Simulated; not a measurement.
# The potential step between two gates: 2H-WSSe bilayer, 2H (AA')

Two oppositely charged gates put a neutral stack in a displacement field D. The voltage between them is D/ε₀ times an electrical distance, shorter than the real one because the stack screens.

Set-up. Plane waves with PAW datasets (the program's set soft_2), PBE-D3(BJ); isolated slab, charged sheets 5 Å from the outer atoms behind model barriers, atoms held. Voltages count from the uncharged case.

| run | D/ε₀ (V/nm) | step in an electron's potential, upper less lower gate (eV) |
| --- | --- | --- |
| run 1 | −1.810 | −1.593 |
| run 2 | 0.000 | 0.000 |
| run 3 | 0.905 | 0.796 |
| run 4 | 1.810 | 1.590 |
| run 5 | 2.714 | 2.384 |
| run 6 | 3.619 | ? |

**Question.** What value belongs in the row marked “?”, and how far can the other rows tell?

A least-squares line through the 5 rows shown has slope 0.8791 and intercept −0.0009; no row lies more than 0.001 eV off it. The size of the slope, 0.879 nm, is the electrical distance; the sheets are 1.950 nm apart, and screening reaches beyond the outer atoms. At 3.619 it gives 0.8791 × 3.619 + (−0.0009) = 3.181 eV, beyond the rows fitted. Rounding and scatter of the rows alone allow about ±0.002 eV there.

The run itself gives 3.177 eV: a miss of −0.004 eV, or 0.1 % of the value. Screening stays linear to within 1 % over this range.

**Limits.** The gates are model sheets, not atoms. Spin-orbit coupling is left out, which changes the bands of elements this heavy.

Measured cost of this study's runs, whether or not they are used above (PBE-D3(BJ), WSeS, 6 atoms, cutoff 420 eV), all on 4 threads of Arm Neoverse V1, shared host:

| run | k-mesh | runs | wall time |
| --- | --- | --- | --- |
| cell relaxation | 12×12×1 | 1 | 98 s |
| SCF, bands and DOS | 24×24×1 | 3 | 75 to 81 s each |
| SCF and bands | 24×24×1 | 3 | 80 to 85 s each |
